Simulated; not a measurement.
# Calculated records

```
! title: Simulated STM of Co monolayer on Au(100), started antiferromagnetic
! method: plane-wave DFT, PBE, built-in PAW; Tersoff-Hamann images (and 4 further levels or steps)
! program: unnamed code
! settings of one run: cutoff 420 eV, 14×14×1 k-mesh, Fermi-Dirac occupations, smearing width 0.05 eV, collinear spin, surface Co monolayer on Au(100), started antiferromagnetic, biases (-0.2, -0.7, -1.5, 0.2, 0.7, 1.5) V, heights (3.5) Å, PAW set soft 2, starting moments 0 0 0 0 0 0 0 0 3 -3 μB
! cost: 6 runs, 34 min in all on 8 threads of Arm Neoverse V2, shared host (the runs of this entry)
! notes: In doubt: warnings of the run leave room for a lower electronic state (in some of the runs), so energies may not be the lowest and differences between runs may mislead. The run is spin-polarised, with a total moment of 0.00 μB a cell (absolute 4.40). The program’s warnings: look outside group, minimisation memory short and other magnetic order. The in-plane cell was held at the value typed in, not relaxed. Spin-orbit coupling is left out, which matters for the bands of elements this heavy. The program flags that a lower electronic or magnetic state may exist in some of these runs, so differences between them are in doubt.
! work function: 4.58 eV
! filled states, sample bias -0.2 V, setpoint the mean density at 3.5 Å: corrugation 0.033 Å, highest over Co
! filled states, sample bias -0.7 V, setpoint the mean density at 3.5 Å: corrugation 0.090 Å, highest over Co
! filled states, sample bias -1.5 V, setpoint the mean density at 3.5 Å: corrugation 0.087 Å, highest over Co
! empty states, sample bias +0.2 V, setpoint the mean density at 3.5 Å: corrugation 0.024 Å, highest over Au
! empty states, sample bias +0.7 V, setpoint the mean density at 3.5 Å: corrugation 0.0067 Å, too flat to name a site
! empty states, sample bias +1.5 V, setpoint the mean density at 3.5 Å: corrugation 0.032 Å, highest over Co
CELL_PARAMETERS angstrom
4.08000 0.00000 0.00000
0.00000 4.08000 0.00000
0.00000 0.00000 25.07000
ATOMIC_POSITIONS crystal
Au 0.00000 0.00000 0.33905
Au 0.50000 0.50000 0.33905
Au 0.00000 0.50000 0.42042
Au 0.50000 0.00000 0.42042
Au 0.00000 0.00000 0.50602
Au 0.50000 0.50000 0.50602
Au 0.00000 0.50000 0.59330
Au 0.50000 0.00000 0.59330
Co 0.00000 0.00000 0.66130
Co 0.50000 0.50000 0.66130
```

[Logs are printed without paths, hosts, clocks, repeated set-up lines and the standing remarks that a program may print on its own settings, such as how far it seeks lower states.]

[Hosts, paths, dates, database ids (printed as entryN), source tags and the programs' standing remarks are cut or masked in the printed files.]
